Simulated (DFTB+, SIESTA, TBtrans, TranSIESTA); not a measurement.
# Green-function transport: tolanedithiolate between two C chains (relaxed at zero bias, lead layers held)

Which level of theory is enough for the transmission of tolanedithiolate between two C chains (relaxed at zero bias, lead layers held)? The current runs along the third cell vector; the first and last atoms are layers of the leads.

Program: SIESTA 5.4.2, TranSIESTA 5.4.2, TBtrans 5.4.2, DFTB+ 25.1 with libNEGF and DFTB+ 25.1. Level of theory: PBE, numerical atomic orbitals (DZP), PseudoDojo norm-conserving files converted to PSML; other levels are named step by step, in the first sound run; inputs show where later runs differ. Results are calculated unless marked as measured.

This is a report of a sequence of runs, with most program output left out.

## Step 1: The structure

The cell holds 40 atoms: 30 C, 2 S and 8 H. Its edges and angles: a = 11.603 Å, b = 12.444 Å, c = 34.735 Å, α = 90.0°, β = 90.0°, γ = 90.0°. Regions: left electrode layer, 6 atoms (6 C); scattering region, 28 atoms (18 C, 2 S and 8 H); right electrode layer, 6 atoms (6 C). Vacuum lies along a and b. The structure's axis is c.

## Step 2: Relaxation with the leads held

Contact distances set the coupling to the leads, so they are relaxed before any transport step; the lead layers are held so that they stay copies of the electrode cell.

File RELAX.fdf:

```
SystemLabel RELAX
NumberOfAtoms 40
NumberOfSpecies 3
%block ChemicalSpeciesLabel
  1 6 C
  2 16 S
  3 1 H
%endblock ChemicalSpeciesLabel
LatticeConstant 1.0 Ang
%block LatticeVectors
  11.602831 0.000000 0.000000
  0.000000 12.444446 0.000000
  0.000000 0.000000 34.734549
%endblock LatticeVectors
AtomicCoordinatesFormat Ang
%block AtomicCoordinatesAndAtomicSpecies
  5.801416 6.222223 0.640000 1
  5.801416 6.222223 1.920000 1
  5.801416 6.222223 3.200000 1
  5.801416 6.222223 4.480000 1
  5.801416 6.222223 5.760000 1
  5.801416 6.222223 7.040000 1
  5.801416 6.222223 8.320000 1
  5.801416 6.222223 9.600000 1
  5.066952 5.192530 10.809461 2
  7.401877 5.744856 12.480560 3
  5.300104 5.230754 12.572528 1
  3.250000 4.697712 13.010362 3
  6.550458 5.529887 13.121376 1
  4.227601 4.940723 13.420500 1
  6.723801 5.549440 14.508912 1
  4.400099 4.960300 14.807877 1
  7.701596 5.783554 14.923661 3
  5.648346 5.265904 15.352940 1
  3.556183 4.734116 15.455453 3
  5.826014 5.285617 16.771592 1
  5.975763 5.302039 17.963497 1
  6.154373 5.321327 19.382036 1
  6.759398 3.250000 19.500686 3
  5.599058 7.399045 19.588889 3
  6.568836 4.168414 20.051108 1
  5.917550 6.494236 20.101468 1
  6.744063 4.188443 21.438131 1
  6.092728 6.513432 21.488772 1
  7.070339 3.283250 21.945226 3
  5.911607 7.438366 22.030500 3
  6.501503 5.358837 22.162497 1
  6.737678 5.371284 23.925493 2
  5.801416 6.222223 25.134549 1
  5.801416 6.222223 26.414549 1
  5.801416 6.222223 27.694549 1
  5.801416 6.222223 28.974549 1
  5.801416 6.222223 30.254549 1
  5.801416 6.222223 31.534549 1
  5.801416 6.222223 32.814549 1
  5.801416 6.222223 34.094549 1
%endblock AtomicCoordinatesAndAtomicSpecies
XC.Functional GGA
XC.Authors PBE
PAO.BasisSize DZP
PAO.EnergyShift 0.01 Ry
PAO.SplitNorm 0.15
Mesh.Cutoff 250 Ry
ElectronicTemperature 800 K
Spin non-polarized
MaxSCFIterations 100
SCF.MustConverge false
SCF.DM.Tolerance 0.0002
SCF.H.Tolerance 0.002 eV
SCF.Mixer.Method Pulay
SCF.Mixer.Weight 0.1
SCF.Mixer.History 10
WriteMullikenPop 1
%block kgrid.MonkhorstPack
  1 0 0 0.0
  0 1 0 0.0
  0 0 3 0.0
%endblock kgrid.MonkhorstPack
MD.TypeOfRun Broyden
MD.Steps 40
MD.MaxForceTol 0.05 eV/Ang
MD.MaxDispl 0.15 Ang
Geometry.Must.Converge false
WriteForces true
WriteMDXmol true
%block Geometry.Constraints
  atom [1 -- 6]
  atom [35 -- 40]
%endblock Geometry.Constraints
```

Launch:

```
$ OMP_NUM_THREADS=1 mpirun -n 2 siesta RELAX.fdf > relax.out
```

Elapsed: 18 min, on 2 MPI ranks of Intel Xeon Platinum 8259CL at 2.50GHz (Skylake/Cascade Lake), shared host; peak memory 1.1 GiB.

Step by step:

| step | energy less that of the first step (eV) |
| --- | --- |
| 1 | 0.0000 |
| 4 | -0.9749 |
| 7 | -1.2008 |
| 9 | -1.3245 |
| 12 | -1.4753 |
| 15 | -1.5183 |
| 18 | -1.5360 |
| 20 | -1.5415 |
| 23 | -1.5493 |
| 26 | -1.5657 |

The atoms that moved most (Å):

```csv
atom,dx,dy,dz,length
C8,-0.101,-0.305,0.048,0.325
C33,0.212,-0.209,-0.050,0.302
S32,0.179,-0.234,0.056,0.300
S9,-0.245,-0.155,-0.043,0.293
C7,-0.064,-0.157,0.044,0.175
C34,0.125,-0.099,-0.045,0.166
H10,0.036,0.087,-0.127,0.158
H30,-0.073,0.050,0.125,0.153
```

The relaxed structure:

```xyz
40
Lattice="11.6028 0.0000 0.0000 0.0000 12.4444 0.0000 0.0000 0.0000 34.7345" Properties=species:S:1:pos:R:3
C     5.8014    6.2222    0.6400
C     5.8014    6.2222    1.9200
C     5.8014    6.2222    3.2000
C     5.8014    6.2222    4.4800
C     5.8014    6.2222    5.7600
C     5.8014    6.2222    7.0400
C     5.7372    6.0654    8.3637
C     5.7001    5.9177    9.6482
S     4.8219    5.0371   10.7663
H     7.4380    5.8314   12.3537
C     5.3054    5.3007   12.4690
H     3.2327    4.7510   12.9132
C     6.5797    5.6005   13.0178
C     4.2288    4.9852   13.3454
C     6.7530    5.5913   14.4201
C     4.4075    4.9712   14.7388
H     7.7472    5.8170   14.8556
C     5.6776    5.2826   15.3104
H     3.5539    4.7278   15.4021
C     5.8550    5.2994   16.7435
C     5.9857    5.3351   17.9839
C     6.1441    5.3537   19.4192
H     6.7753    3.2542   19.5508
H     5.5693    7.4502   19.6511
C     6.5679    4.1836   20.1171
C     5.8820    6.5314   20.1870
C     6.7104    4.1980   21.5149
C     6.0314    6.5524   21.5920
H     7.0325    3.2791   22.0488
H     5.8387    7.4886   22.1551
C     6.4431    5.3747   22.2693
S     6.9162    5.1371   23.9810
C     6.0132    6.0135   25.0841
C     5.9266    6.1229   26.3695
C     5.8014    6.2222   27.6945
C     5.8014    6.2222   28.9745
C     5.8014    6.2222   30.2545
C     5.8014    6.2222   31.5345
C     5.8014    6.2222   32.8145
C     5.8014    6.2222   34.0945
```

Numbers from this step:

```yaml
free_energy: -5609.1207 eV
fermi_energy: -4.322 eV
orbitals: 456
largest_force_component_on_a_free_atom: 0.04654 eV/Å
geometry_steps: 27
```

The path lists 10 of the run's 27 geometries, picked evenly, with step numbers rebuilt afterwards that can be off by one. From the first geometry to the last the energy changes by -1.57 eV.

## Step 3: One principal layer of the lead

This step: PBE, numerical atomic orbitals (DZP), PseudoDojo norm-conserving files converted to PSML; periodic bulk run (SIESTA 5.4.2).

System of this step: principal layer of the lead. The cell holds 6 atoms: 6 C. Its edges and angles: a = 11.603 Å, b = 12.444 Å, c = 7.680 Å, α = 90.0°, β = 90.0°, γ = 90.0°. Vacuum lies along a and b. The structure's axis is c.

First the electrode alone: a periodic run of one principal layer, saved for the self-energies. Its Fermi level is the reference for all that follows.

File ELEC.fdf:

```
SystemLabel ELEC
NumberOfAtoms 6
NumberOfSpecies 3
%block ChemicalSpeciesLabel
  1 6 C
  2 16 S
  3 1 H
%endblock ChemicalSpeciesLabel
LatticeConstant 1.0 Ang
%block LatticeVectors
  11.602831 0.000000 0.000000
  0.000000 12.444446 0.000000
  0.000000 0.000000 7.680000
%endblock LatticeVectors
AtomicCoordinatesFormat Ang
%block AtomicCoordinatesAndAtomicSpecies
  5.801416 6.222223 0.640000 1
  5.801416 6.222223 1.920000 1
  5.801416 6.222223 3.200000 1
  5.801416 6.222223 4.480000 1
  5.801416 6.222223 5.760000 1
  5.801416 6.222223 7.040000 1
%endblock AtomicCoordinatesAndAtomicSpecies
XC.Functional GGA
XC.Authors PBE
PAO.BasisSize DZP
PAO.EnergyShift 0.01 Ry
PAO.SplitNorm 0.15
Mesh.Cutoff 250 Ry
ElectronicTemperature 300 K
Spin non-polarized
MaxSCFIterations 200
SCF.MustConverge true
SCF.DM.Tolerance 0.0001
SCF.H.Tolerance 0.001 eV
SCF.Mixer.Method Pulay
SCF.Mixer.Weight 0.1
SCF.Mixer.History 10
WriteMullikenPop 1
%block kgrid.MonkhorstPack
  1 0 0 0.0
  0 1 0 0.0
  0 0 40 0.0
%endblock kgrid.MonkhorstPack
Diag.ParallelOverK true
TS.HS.Save true
TS.DE.Save true
```

Launch:

```
$ OMP_NUM_THREADS=1 mpirun -n 2 siesta ELEC.fdf > dzp.lead.out
```

Elapsed: 10 s, on 2 MPI ranks; peak memory 0.48 GiB.

This step gave:

* free energy: -974.2668 eV
* Fermi energy: -4.813 eV
* orbitals: 78
* largest coupling past the next principal layer: 0 eV

SIESTA lists orbital radii in bohr. The longest on the lead's atoms, 5.44 bohr, is 2.88 Å, so two such orbitals overlap up to 5.75 Å; the nearest atoms of layers two apart are 8.96 Å apart. The projectors of the pseudopotentials let the Hamiltonian reach a little farther than the overlap.

The open system couples each principal layer to its neighbours alone. The stored Hamiltonian has no element past the next layer.

## Step 4: The junction at zero bias

This step: PBE, numerical atomic orbitals (DZP), PseudoDojo norm-conserving files converted to PSML; open system by non-equilibrium Green functions (TranSIESTA 5.4.2).

System of this step: tolanedithiolate between two C chains as built, then relaxed. The cell holds 40 atoms: 30 C, 2 S and 8 H. Cell: a = 11.603 Å, b = 12.444 Å, c = 34.735 Å, α = 90.0°, β = 90.0°, γ = 90.0°. Regions: left electrode layer, 6 atoms (6 C); scattering region, 28 atoms (18 C, 2 S and 8 H); right electrode layer, 6 atoms (6 C). Vacuum lies along a and b. The structure's axis is c.

Now the junction itself. A periodic cycle gives a start, then the density is found from Green functions with open boundaries, summed on a complex contour that starts below the deepest valence shell.

File DEV.fdf:

```
SystemLabel DEV
NumberOfAtoms 40
NumberOfSpecies 3
%block ChemicalSpeciesLabel
  1 6 C
  2 16 S
  3 1 H
%endblock ChemicalSpeciesLabel
LatticeConstant 1.0 Ang
%block LatticeVectors
  11.602831 0.000000 0.000000
  0.000000 12.444446 0.000000
  0.000000 0.000000 34.734549
%endblock LatticeVectors
AtomicCoordinatesFormat Ang
%block AtomicCoordinatesAndAtomicSpecies
  5.801416 6.222223 0.640000 1
  5.801416 6.222223 1.920000 1
  5.801416 6.222223 3.200000 1
  5.801416 6.222223 4.480000 1
  5.801416 6.222223 5.760000 1
  5.801416 6.222223 7.040000 1
  5.737197 6.065369 8.363747 1
  5.700056 5.917696 9.648187 1
  4.821878 5.037143 10.766266 2
  7.437960 5.831402 12.353727 3
  5.305384 5.300731 12.468972 1
  3.232684 4.751024 12.913222 3
  6.579682 5.600469 13.017801 1
  4.228756 4.985182 13.345381 1
  6.753005 5.591319 14.420076 1
  4.407482 4.971185 14.738790 1
  7.747249 5.817036 14.855626 3
  5.677643 5.282553 15.310389 1
  3.553939 4.727797 15.402054 3
  5.854970 5.299377 16.743465 1
  5.985726 5.335059 17.983887 1
  6.144117 5.353662 19.419236 1
  6.775280 3.254220 19.550773 3
  5.569267 7.450181 19.651068 3
  6.567883 4.183599 20.117068 1
  5.882050 6.531424 20.187008 1
  6.710394 4.198042 21.514900 1
  6.031412 6.552401 21.591969 1
  7.032493 3.279073 22.048832 3
  5.838702 7.488566 22.155113 3
  6.443114 5.374710 22.269300 1
  6.916206 5.137130 23.981040 2
  6.013243 6.013512 25.084124 1
  5.926628 6.122893 26.369491 1
  5.801416 6.222223 27.694549 1
  5.801416 6.222223 28.974549 1
  5.801416 6.222223 30.254549 1
  5.801416 6.222223 31.534549 1
  5.801416 6.222223 32.814549 1
  5.801416 6.222223 34.094549 1
%endblock AtomicCoordinatesAndAtomicSpecies
XC.Functional GGA
XC.Authors PBE
PAO.BasisSize DZP
PAO.EnergyShift 0.01 Ry
PAO.SplitNorm 0.15
Mesh.Cutoff 250 Ry
ElectronicTemperature 300 K
Spin non-polarized
MaxSCFIterations 200
SCF.MustConverge true
SCF.DM.Tolerance 0.002
SCF.H.Tolerance 0.03 eV
TS.SCF.DM.Tolerance 0.0001
TS.SCF.H.Tolerance 2.205e-04 Ry
SCF.Mixer.Method Pulay
SCF.Mixer.Weight 0.1
SCF.Mixer.History 10
WriteMullikenPop 1
%block kgrid.MonkhorstPack
  1 0 0 0.0
  0 1 0 0.0
  0 0 5 0.0
%endblock kgrid.MonkhorstPack
%block TS.Elecs
  Left
  Right
%endblock TS.Elecs
%block TS.Elec.Left
  HS ELEC.TSHS
  DM-init bulk
  chemical-potential Left
  semi-inf-direction -A3
  electrode-position 1
  bulk true
  Eta 0.0001 eV
  Out-of-core true
  tbt.Out-of-core false
%endblock TS.Elec.Left
%block TS.Elec.Right
  HS ELEC.TSHS
  DM-init bulk
  chemical-potential Right
  semi-inf-direction +A3
  electrode-position end -1
  bulk true
  Eta 0.0001 eV
  Out-of-core true
  tbt.Out-of-core false
%endblock TS.Elec.Right
%block TS.ChemPots
  Left
  Right
%endblock TS.ChemPots
%block TS.ChemPot.Left
  mu V/2
  contour.eq
    begin
      C-Left
      T-Left
    end
%endblock TS.ChemPot.Left
%block TS.Contour.C-Left
  part circle
  from -40.0 eV + V/2 to -10 kT + V/2
  points 25
  method g-legendre
%endblock TS.Contour.C-Left
%block TS.Contour.T-Left
  part tail
  from prev to inf
  points 10
  method g-fermi
%endblock TS.Contour.T-Left
%block TS.ChemPot.Right
  mu -V/2
  contour.eq
    begin
      C-Right
      T-Right
    end
%endblock TS.ChemPot.Right
%block TS.Contour.C-Right
  part circle
  from -40.0 eV - V/2 to -10 kT - V/2
  points 25
  method g-legendre
%endblock TS.Contour.C-Right
%block TS.Contour.T-Right
  part tail
  from prev to inf
  points 10
  method g-fermi
%endblock TS.Contour.T-Right
TS.Elecs.Neglect.Principal true
TS.Contours.Eq.Pole 2.5 eV
%block TS.Contours.nEq
  neq
%endblock TS.Contours.nEq
%block TS.Contour.nEq.neq
  part line
  from -|V|/2 - 5 kT to |V|/2 + 5 kT
  delta 0.02 eV
  method mid-rule
%endblock TS.Contour.nEq.neq
SaveElectrostaticPotential true
DM.UseSaveDM true
SolutionMethod transiesta
TS.Voltage 0 eV
TS.SCF.dQ.Converge false
TS.Contours.nEq.Eta 0.005 eV
```

Launch:

```
$ OMP_NUM_THREADS=1 mpirun -n 2 siesta DEV.fdf > dzp.scf0.out
```

It took 3.5 min on 2 MPI ranks; peak memory 1.1 GiB.

Numbers from this step:

```
orbitals                         : 456
excess charge of the open region : -0.143 e
```

The open region is not held to a fixed charge; it ends 0.14 electron under neutrality, which is much: levels can be shifted.

## Step 5: T(E) at 0 V, case PBE, DZP

This step: PBE, numerical atomic orbitals (DZP), PseudoDojo norm-conserving files converted to PSML; open system by non-equilibrium Green functions (TBtrans 5.4.2).

T(E) comes from the Green function of the saved Hamiltonian with both leads attached, energy by energy.

File TBT.fdf:

```
TS.Voltage 0 eV
%block TBT.k
  1 0 0 0.0
  0 1 0 0.0
  0 0 1 0.0
%endblock TBT.k
%block TBT.Contour.line
  from -2.0125 eV to 2.0125 eV
  delta 0.025 eV
  method mid-rule
%endblock TBT.Contour.line
TBT.T.Bulk true
TBT.DOS.Gf true
TBT.T.Eig 3
TBT.Elecs.Eta 0.0001 eV
TBT.DOS.A true
TBT.Current.Orb true
%include DEV.fdf
```

Launch:

```
$ OMP_NUM_THREADS=1 mpirun -n 2 tbtrans TBT.fdf > dzp.tbt0.out
```

Elapsed: 11 s, on 2 MPI ranks; peak memory 0.21 GiB.

Numbers from this step:

* transmission at the Fermi level: 2.88e-5
* open channels of the lead: 2.000
* conductance: 2.89e-5 G₀
* thermopower: 2.803 μV/K

One spin. Transmission against energy, zero at the Fermi level:

energy (eV), log10 transmission and a bar from the least value:
```
   -2.000       -2.6 #################
   -1.900       -2.4 ####################
   -1.800       -2.1 ######################
   -1.700       -2.0 #######################
   -1.675       -2.0 #######################
   -1.600       -2.0 ######################
   -1.500       -2.2 #####################
   -1.400       -2.5 ##################
   -1.300       -2.8 ###############
   -1.200       -3.1 #############
   -1.100       -3.4 ##########
   -1.000       -3.6 ########
   -0.900       -3.8 #######
   -0.800       -4.0 #####
   -0.700       -4.1 ####
   -0.600       -4.2 ###
   -0.500       -4.3 ##
   -0.400       -4.4 ##
   -0.300       -4.4 #
   -0.200       -4.5 #
   -0.100       -4.5 
    0.000       -4.5 
    0.100       -4.6 
    0.200       -4.6 
    0.300       -4.5 
    0.400       -4.5 
    0.500       -4.5 
    0.600       -4.5 #
    0.700       -4.4 #
    0.800       -4.4 ##
    0.900       -4.3 ##
    1.000       -4.2 ###
    1.100       -4.1 ####
    1.200       -4.0 #####
    1.300       -3.9 ######
    1.400       -3.7 ########
    1.500       -3.5 #########
    1.600       -3.3 ###########
    1.700       -3.0 ##############
    1.800       -2.6 #################
    1.900       -2.0 #######################
    2.000       -1.2 ##############################
```

Mulliken DOS an atom, one spin over height of the atomic layer and energy from the Fermi level.

Values in states/eV, 22 rows by 16 columns, each cell a mean:
```
0.113 0.120 0.095 0.110 0.049 0.070 0.107 0.266 0.237 0.095 0.130 0.092 0.099 0.119 0.124 0.114
0.085 0.135 0.060 0.031 0.017 0.018 0.030 0.059 0.058 0.022 0.028 0.026 0.023 0.063 0.136 0.082
0.071 0.141 0.057 0.015 0.010 0.007 0.014 0.024 0.024 0.009 0.011 0.014 0.010 0.058 0.141 0.068
0.062 0.145 0.058 0.010 0.007 0.004 0.009 0.014 0.014 0.006 0.006 0.010 0.007 0.059 0.145 0.059
0.055 0.148 0.060 0.007 0.006 0.003 0.007 0.009 0.010 0.004 0.004 0.008 0.005 0.061 0.148 0.052
0.049 0.151 0.062 0.006 0.005 0.002 0.005 0.007 0.008 0.003 0.003 0.007 0.004 0.063 0.151 0.046
0.044 0.154 0.066 0.006 0.005 0.002 0.005 0.006 0.006 0.003 0.002 0.006 0.004 0.066 0.154 0.042
0.041 0.157 0.070 0.005 0.005 0.001 0.004 0.005 0.006 0.003 0.002 0.006 0.004 0.070 0.157 0.039
0.040 0.159 0.074 0.005 0.005 0.001 0.004 0.005 0.006 0.003 0.002 0.006 0.004 0.075 0.159 0.038
0.040 0.160 0.081 0.005 0.005 0.001 0.004 0.006 0.006 0.003 0.001 0.006 0.004 0.081 0.160 0.039
0.043 0.162 0.088 0.005 0.006 0.001 0.005 0.006 0.007 0.003 0.002 0.007 0.004 0.088 0.162 0.042
0.048 0.162 0.098 0.006 0.006 0.001 0.005 0.007 0.008 0.003 0.002 0.008 0.004 0.097 0.162 0.047
0.055 0.161 0.110 0.006 0.007 0.001 0.006 0.009 0.010 0.004 0.002 0.009 0.005 0.109 0.161 0.055
0.065 0.159 0.125 0.008 0.008 0.002 0.008 0.012 0.013 0.005 0.003 0.010 0.005 0.124 0.159 0.065
0.078 0.154 0.143 0.009 0.010 0.003 0.010 0.018 0.019 0.006 0.004 0.013 0.006 0.141 0.155 0.078
0.093 0.147 0.167 0.013 0.013 0.004 0.014 0.029 0.031 0.008 0.006 0.016 0.009 0.165 0.149 0.092
0.106 0.138 0.194 0.020 0.017 0.008 0.021 0.051 0.054 0.012 0.010 0.022 0.013 0.192 0.140 0.106
0.111 0.128 0.220 0.033 0.023 0.016 0.033 0.101 0.106 0.020 0.021 0.030 0.021 0.220 0.130 0.113
0.092 0.131 0.222 0.059 0.030 0.034 0.056 0.223 0.228 0.036 0.047 0.042 0.038 0.230 0.130 0.098
0.049 0.170 0.150 0.092 0.033 0.063 0.080 0.440 0.434 0.057 0.096 0.050 0.065 0.167 0.165 0.054
0.060 0.214 0.066 0.088 0.020 0.073 0.070 0.532 0.518 0.052 0.115 0.032 0.065 0.071 0.213 0.061
0.123 0.202 0.085 0.056 0.009 0.056 0.039 0.410 0.406 0.028 0.085 0.013 0.039 0.093 0.199 0.129
```
Columns: height of the atomic layer (Å) from 8.36 to 26.4 (not evenly spaced); rows upwards: energy from the Fermi level (eV) from -2 to 2.

One spin. The open channels of the lead stays at 2.00 for energy from -2 to 2 eV.

One spin; device region. Density of states, device against energy, zero at the Fermi level; read off at these points:

```
energy (eV)  density of states, device (states/eV)
      -2.00                                   2.23
      -1.80                                   2.84
      -1.65                                   3.14
      -1.60                                   3.07
      -1.40                                   2.26
      -1.20                                   1.61
      -1.00                                   1.25
      -0.80                                   1.04
      -0.60                                  0.908
      -0.40                                  0.811
      -0.20                                  0.742
       0.00                                  0.691
       0.20                                  0.655
       0.40                                  0.632
       0.60                                  0.618
       0.80                                  0.615
       1.00                                  0.623
       1.20                                  0.647
       1.40                                  0.701
       1.60                                  0.834
       1.80                                   1.31
       2.00                                   5.10
```

Table of eigenchannel transmission by energy, zero at the Fermi level:

```
energy (eV)  channel 1  channel 2
     -2.000    0.00235     2.4e-5
     -1.800    0.00708     1.8e-5
     -1.600    0.00901     1.5e-5
     -1.400    0.00299     1.2e-5
     -1.200     7.5e-4     1.1e-5
     -1.000     2.4e-4     9.0e-6
     -0.800     1.0e-4     7.8e-6
     -0.600     5.5e-5     6.8e-6
     -0.400     3.6e-5     6.2e-6
     -0.200     2.7e-5     5.8e-6
      0.000     2.3e-5     5.7e-6
      0.200     2.2e-5     5.9e-6
      0.400     2.3e-5     6.4e-6
      0.600     2.7e-5     7.4e-6
      0.800     3.5e-5     9.2e-6
      1.000     5.0e-5     1.2e-5
      1.200     8.3e-5     1.8e-5
      1.400     1.7e-4     2.8e-5
      1.600     4.6e-4     4.9e-5
      1.800    0.00238     9.6e-5
      2.000     0.0626     1.9e-4
```

The conductance is 2.9e-5 G0. The largest eigenchannels at the Fermi level pass 2.3e-5 and 5.7e-6. The thermopower is positive, since T(E) falls through the Fermi level. By hand: With G0 = 2e²/h = 77.48 µS, G = 2.9e-5 × 77.48 µS = 0.00224 µS, a resistance of 447 MΩ. Mott's formula S = −(π²k²T/3e) d ln T/dE has the factor 7.33 µV/K × eV at 300 K; T(−0.05 eV) = 2.94e-5 and T(+0.05 eV) = 2.83e-5 give a slope of -0.377 per eV and S ≈ 2.76 µV/K, against 2.80 from the full integral.

(Continued in part 2 of 3.)

[Logs are printed without paths, hosts, clocks, repeated set-up lines and the standing remarks that a program may print on its own settings, such as how far it seeks lower states.]

[Hosts, paths, dates, database ids (printed as entryN), source tags and the programs' standing remarks are cut or masked in the printed files.]
